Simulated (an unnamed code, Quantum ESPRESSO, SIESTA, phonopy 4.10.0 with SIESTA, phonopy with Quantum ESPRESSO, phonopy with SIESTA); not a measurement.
# K3HSe (Pm-3m): modes at Γ in several programs, part 2 of 2

Aim: the zone-centre modes of K3HSe (Pm-3m) from the forces on displaced atoms, in more than one program.

Quantum ESPRESSO 7.5; DFT LDA, plane waves, GBRV ultrasoft pseudopotentials (first level; the others are named where they enter).

So far. Step 5 (Force constants by phonopy, Quantum ESPRESSO LDA (own …): The lowest optical mode at Γ is imaginary, 258i cm⁻¹. Step 6 (Forces on displaced atoms, SIESTA LDA DZP): The largest force components lie between 0.0036 and 0.057 eV/Å; forces this small want a tight SCF.

The structure was built from a prototype and need not be the compound's stable phase.

## 7. From forces to phonons, SIESTA LDA DZP

Level of this step: DFT LDA, numerical atomic orbitals (DZP), PseudoDojo norm-conserving pseudopotentials converted to PSML (phonopy 4.10.0 with SIESTA).

The input, phonons.py:

```python
import numpy as np
import phonopy

ph = phonopy.load('phonopy_disp.yaml', produce_fc=False, is_nac=False)
f = np.load('forces.npy')
ph.forces = f - f.mean(axis=1, keepdims=True)
ph.produce_force_constants()
ph.symmetrize_force_constants()
ph.run_qpoints([[0, 0, 0]])
print('THz', np.round(ph.qpoints.frequencies[0], 3))
ph.set_irreps([0, 0, 0], degeneracy_tolerance=0.05)
ph.show_irreps()
```

Launch:

```sh
$ python phonons.py
```

What it wrote:

```text
THz [-7.389 -7.389 -7.389 -2.214 -2.214 -2.214 -0.    -0.    -0.     3.309
  3.309  3.309  7.52   7.52   7.52 ]

-------------------------------
  Irreducible representations
-------------------------------
q-point: [0. 0. 0.]
Point group: m-3m
Point group at q-point: m-3m

Original rotation matrices:

     1         2         3         4         5         6
 --------  --------  --------  --------  --------  --------
  1  0  0  -1  0  0   0 -1  0   0  1  0  -1  0  0   1  0  0
  0  1  0   0 -1  0   1  0  0  -1  0  0   0 -1  0   0  1  0
  0  0  1   0  0 -1   0  0  1   0  0 -1   0  0  1   0  0 -1

     7         8         9        10        11        12
 --------  --------  --------  --------  --------  --------
  0  1  0   0 -1  0   1  0  0  -1  0  0   0 -1  0   0  1  0
 -1  0  0   1  0  0   0 -1  0   0  1  0  -1  0  0   1  0  0
  0  0  1   0  0 -1   0  0 -1   0  0  1   0  0 -1   0  0  1

    13        14        15        16        17        18
 --------  --------  --------  --------  --------  --------
 -1  0  0   1  0  0   0  1  0   0 -1  0   0  0  1   0  0 -1
  0  1  0   0 -1  0   1  0  0  -1  0  0   1  0  0  -1  0  0
  0  0 -1   0  0  1   0  0 -1   0  0  1   0  1  0   0 -1  0

    19        20        21        22        23        24
 --------  --------  --------  --------  --------  --------
  0  0  1   0  0 -1   0  0  1   0  0 -1   0  0  1   0  0 -1
  0 -1  0   0  1  0  -1  0  0   1  0  0   0  1  0   0 -1  0
  1  0  0  -1  0  0   0 -1  0   0  1  0  -1  0  0   1  0  0

    25        26        27        28        29        30
 --------  --------  --------  --------  --------  --------
  0  0 -1   0  0  1   0  0 -1   0  0  1   0  0 -1   0  0  1
  1  0  0  -1  0  0   0 -1  0   0  1  0  -1  0  0   1  0  0
  0 -1  0   0  1  0  -1  0  0   1  0  0   0  1  0   0 -1  0

    31        32        33        34        35        36
 --------  --------  --------  --------  --------  --------
  0  0 -1   0  0  1   0  1  0   0 -1  0   1  0  0  -1  0  0
[...]
37        38        39        40        41        42
 --------  --------  --------  --------  --------  --------
[...]
43        44        45        46        47        48
 --------  --------  --------  --------  --------  --------
[...]
Transformation matrix:

 1.000  0.000  0.000
 0.000  1.000  0.000
 0.000  0.000  1.000

Rotation matrices after transformation matrix:

     E         i        C4        S4       C4^2       sgh
 --------  --------  --------  --------  --------  --------
[...]
C4        S4       C4^2       sgh       C2        sgd
 --------  --------  --------  --------  --------  --------
[...]
C4^2       sgh       C2        sgd       C3        S6
 --------  --------  --------  --------  --------  --------
[...]
C2        sgd       C3        S6        C4        S4
 --------  --------  --------  --------  --------  --------
[...]
C3        S6        C2        sgd       C3        S6
 --------  --------  --------  --------  --------  --------
[...]
C4        S4        C3        S6        C4        S4
 --------  --------  --------  --------  --------  --------
[...]
0  1  0   0 -1  0   0  0  1   0  0 -1   0  0  1   0  0 -1
  1  0  0  -1  0  0   1  0  0  -1  0  0   0 -1  0   0  1  0

    C3        S6        C2        sgd       C3        S6
 --------  --------  --------  --------  --------  --------
  0 -1  0   0  1  0  -1  0  0   1  0  0   0 -1  0   0  1  0
  0  0  1   0  0 -1   0  0  1   0  0 -1   0  0 -1   0  0  1
 -1  0  0   1  0  0   0  1  0   0 -1  0   1  0  0  -1  0  0

    C2        sgd       C3        S6        C4        S4
 --------  --------  --------  --------  --------  --------
 -1  0  0   1  0  0   0  1  0   0 -1  0   1  0  0  -1  0  0
  0  0 -1   0  0  1   0  0 -1   0  0  1   0  0 -1   0  0  1
  0 -1  0   0  1  0  -1  0  0   1  0  0   0  1  0   0 -1  0

Character table:

  1 (  -7.389): T1u
    ( 3,   0.0) ( 3, 180.0) ( 1,   0.0) ( 1, 180.0) ( 1, 180.0) ( 1,   0.0)
    ( 1,   0.0) ( 1, 180.0) ( 1, 180.0) ( 1,   0.0) ( 1, 180.0) ( 1,   0.0)
    ( 1, 180.0) ( 1,   0.0) ( 1, 180.0) ( 1,   0.0) ( 0,   0.0) ( 0,   0.0)
    ( 1, 180.0) ( 1,   0.0) ( 0,   0.0) ( 0,   0.0) ( 1,   0.0) ( 1, 180.0)
    ( 0,   0.0) ( 0,   0.0) ( 1, 180.0) ( 1,   0.0) ( 0,   0.0) ( 0,   0.0)
    ( 1,   0.0) ( 1, 180.0) ( 0,   0.0) ( 0,   0.0) ( 1,   0.0) ( 1, 180.0)
    ( 0,   0.0) ( 0,   0.0) ( 1, 180.0) ( 1,   0.0) ( 0,   0.0) ( 0,   0.0)
    ( 1, 180.0) ( 1,   0.0) ( 0,   0.0) ( 0,   0.0) ( 1,   0.0) ( 1, 180.0)

  4 (  -2.214): T2u
    ( 3,   0.0) ( 3, 180.0) ( 1, 180.0) ( 1,   0.0) ( 1, 180.0) ( 1,   0.0)
    ( 1, 180.0) ( 1,   0.0) ( 1, 180.0) ( 1,   0.0) ( 1,   0.0) ( 1, 180.0)
    ( 1, 180.0) ( 1,   0.0) ( 1,   0.0) ( 1, 180.0) ( 0,   0.0) ( 0,   0.0)
    ( 1,   0.0) ( 1, 180.0) ( 0,   0.0) ( 0,   0.0) ( 1, 180.0) ( 1,   0.0)
    ( 0,   0.0) ( 0,   0.0) ( 1,   0.0) ( 1, 180.0) ( 0,   0.0) ( 0,   0.0)
    ( 1, 180.0) ( 1,   0.0) ( 0,   0.0) ( 0,   0.0) ( 1, 180.0) ( 1,   0.0)
    ( 0,   0.0) ( 0,   0.0) ( 1,   0.0) ( 1, 180.0) ( 0,   0.0) ( 0,   0.0)
    ( 1,   0.0) ( 1, 180.0) ( 0,   0.0) ( 0,   0.0) ( 1, 180.0) ( 1,   0.0)

  7 (  -0.000): T1u
[...]
10 (   3.309): T1u
[...]
13 (   7.520): T1u
    ( 3,   0.0) ( 3, 180.0) ( 1,   0.0) ( 1, 180.0) ( 1, 180.0) ( 1,   0.0)
    ( 1,   0.0) ( 1, 180.0) ( 1, 180.0) ( 1,   0.0) ( 1, 180.0) ( 1,   0.0)
    ( 1, 180.0) ( 1,   0.0) ( 1, 180.0) ( 1,   0.0) ( 0,   0.0) ( 0,   0.0)
    ( 1, 180.0) ( 1,   0.0) ( 0,   0.0) ( 0,   0.0) ( 1,   0.0) ( 1, 180.0)
    ( 0,   0.0) ( 0,   0.0) ( 1, 180.0) ( 1,   0.0) ( 0,   0.0) ( 0,   0.0)
    ( 1,   0.0) ( 1, 180.0) ( 0,   0.0) ( 0,   0.0) ( 1,   0.0) ( 1, 180.0)
    ( 0,   0.0) ( 0,   0.0) ( 1, 180.0) ( 1,   0.0) ( 0,   0.0) ( 0,   0.0)
    ( 1, 180.0) ( 1,   0.0) ( 0,   0.0) ( 0,   0.0) ( 1,   0.0) ( 1, 180.0)
```

Numbers from this step:

| Item | Value |
| --- | --- |
| highest optical zone-centre mode (no LO-TO term) | 250.8 cm⁻¹ |
| lowest optical zone-centre mode | -246.5 cm⁻¹ |

No LO-TO term; unit eigenvectors of the mass-weighted matrix. The modes at Γ (shares of kinetic energy by element, %) (negative means imaginary):

| mode | frequency (cm⁻¹) | symmetry | H % | Se % | K % |
| --- | --- | --- | --- | --- | --- |
| 1 | -246.5 | T1u | 86 | 2 | 12 |
| 2 | -246.5 | T1u | 86 | 2 | 12 |
| 3 | -246.5 | T1u | 86 | 2 | 12 |
| 4 | -73.9 | T2u | 0 | 0 | 100 |
| 5 | -73.9 | T2u | 0 | 0 | 100 |
| 6 | -73.9 | T2u | 0 | 0 | 100 |
| 7 | 0.0 | T1u | 1 | 40 | 59 |
| 8 | 0.0 | T1u | 1 | 40 | 59 |
| 9 | 0.0 | T1u | 1 | 40 | 59 |
| 10 | 110.4 | T1u | 14 | 30 | 57 |
| 11 | 110.4 | T1u | 14 | 30 | 57 |
| 12 | 110.4 | T1u | 14 | 30 | 57 |
| 13 | 250.8 | T1u | 0 | 28 | 72 |
| 14 | 250.8 | T1u | 0 | 28 | 72 |
| 15 | 250.8 | T1u | 0 | 28 | 72 |

Displacements in mode 1 (-246.5 cm⁻¹), the largest set to 1:
```
H1   0.00 -0.30  1.00
Se2  0.00 -0.01  0.02
K3   0.00  0.01  0.02
K4   0.00 -0.01 -0.04
K5   0.00  0.01 -0.04
```

Displacements in mode 14 (250.8 cm⁻¹), the largest set to 1:
```
H1   0.00 -0.17 -0.04
Se2 -0.01 -0.44 -0.09
K3   0.00 -0.05  0.21
K4   0.00  1.00 -0.01
K5   0.01 -0.05 -0.01
```

The highest optical mode goes from 212 cm⁻¹ in the first level to 251 cm⁻¹ in the same cell.

## 8. The two compared: Quantum ESPRESSO LDA GBRV ultrasoft 40 (own cell) and SIESTA LDA DZP

Both runs label their modes, so like is set beside like.

Numbers from this step:

| Property | Result |
| --- | --- |
| root-mean-square difference | 28.24 cm⁻¹ |
| largest difference | 38.61 cm⁻¹ |

Optical modes, paired by symmetry label. Frequencies side by side, by row:

| q (reciprocal lattice) | mode | Quantum ESPRESSO LDA GBRV ultrasoft 40 (own cell) (cm⁻¹) | SIESTA LDA DZP (cm⁻¹) |
| --- | --- | --- | --- |
| 0 0 0 | 1 | -257.9 | -246.5 |
| 0 0 0 | 2 | -257.9 | -246.5 |
| 0 0 0 | 3 | -257.9 | -246.5 |
| 0 0 0 | 4 | -35.26 | -73.86 |
| 0 0 0 | 5 | -35.26 | -73.86 |
| 0 0 0 | 6 | -35.26 | -73.86 |
| 0 0 0 | 10 | 101.6 | 110.4 |
| 0 0 0 | 11 | 101.6 | 110.4 |
| 0 0 0 | 12 | 101.6 | 110.4 |
| 0 0 0 | 13 | 212.2 | 250.8 |
| 0 0 0 | 14 | 212.2 | 250.8 |
| 0 0 0 | 15 | 212.2 | 250.8 |

The largest difference on the solved modes is 38.6 cm⁻¹, 15 % of the first level's largest frequency in size, on a mode that goes from 212 to 251 cm⁻¹.

## 9. The ladder

Results are set side by side.

Optical modes at the zone centre, no LO-TO term. Levels:

| level | volume (Å³/atom) | highest (cm⁻¹) | median (cm⁻¹) | lowest optical (cm⁻¹) | imaginary modes |
| --- | --- | --- | --- | --- | --- |
| Quantum ESPRESSO LDA GBRV ultrasoft 40 (own cell) | 43.61 | 212.2 | 33.2 | -257.9 | 6 |
| SIESTA LDA DZP | 43.61 | 250.8 | 18.3 | -246.5 | 6 |

The highest mode spans 212.2 to 250.8 cm⁻¹ over the rows.

## 10. Summary of results

```
space group after relaxation                                                       : Pm-3m
highest and lowest optical mode, Quantum ESPRESSO LDA GBRV ultrasoft 40 (own cell) : 212 and -258 cm⁻¹
highest and lowest optical mode, SIESTA LDA DZP                                    : 251 and -246 cm⁻¹
highest optical zone-centre mode (no LO-TO term) (first level)                     : 212.2 cm⁻¹
```

In words: With Quantum ESPRESSO LDA the optical modes of K3HSe at the zone centre run from 258i to 212 cm⁻¹, so the structure is a saddle point at this level. Without the LO-TO term the highest polar mode is the transverse one. In the first level's cell, SIESTA LDA DZP misses Quantum ESPRESSO LDA GBRV ultrasoft 40 by 11 % of its largest frequency in size (root mean square). Imaginary modes count as negative numbers here; near zero a small change of the force constants moves a frequency far, so these shares overstate differences in soft modes and another measure could rank the levels otherwise. Every level has imaginary modes at the zone centre, so this structure is a saddle point. No LO-TO term was added to the displaced-cell results, so polar modes near Γ lack their splitting. These are harmonic frequencies at zero temperature: anharmonic shifts and linewidths and thermal expansion are left out. The unnamed code's run uses PAW files made for PBE under another functional. The structure is a hypothetical one, built on a prototype.

Measured cost of this study's runs, whether or not they are used above (LDA, K3HSe, 5 atoms, k-mesh 4×4×4), all on 2 threads of Intel Xeon at 2.60GHz (Ice Lake), shared host:

| program | run | cutoff | basis | supercell | wall time |
| --- | --- | --- | --- | --- | --- |
| unnamed code | SCF | 420 eV | – | – | 3 s |

[Host names and launcher messages were left out of these logs when they were recorded.]

[Logs are printed without paths, hosts, clocks, repeated set-up lines and the standing remarks that a program may print on its own settings, such as how far it seeks lower states.]

[Hosts, paths, dates, database ids (printed as entryN), source tags and the programs' standing remarks are cut or masked in the printed files.]
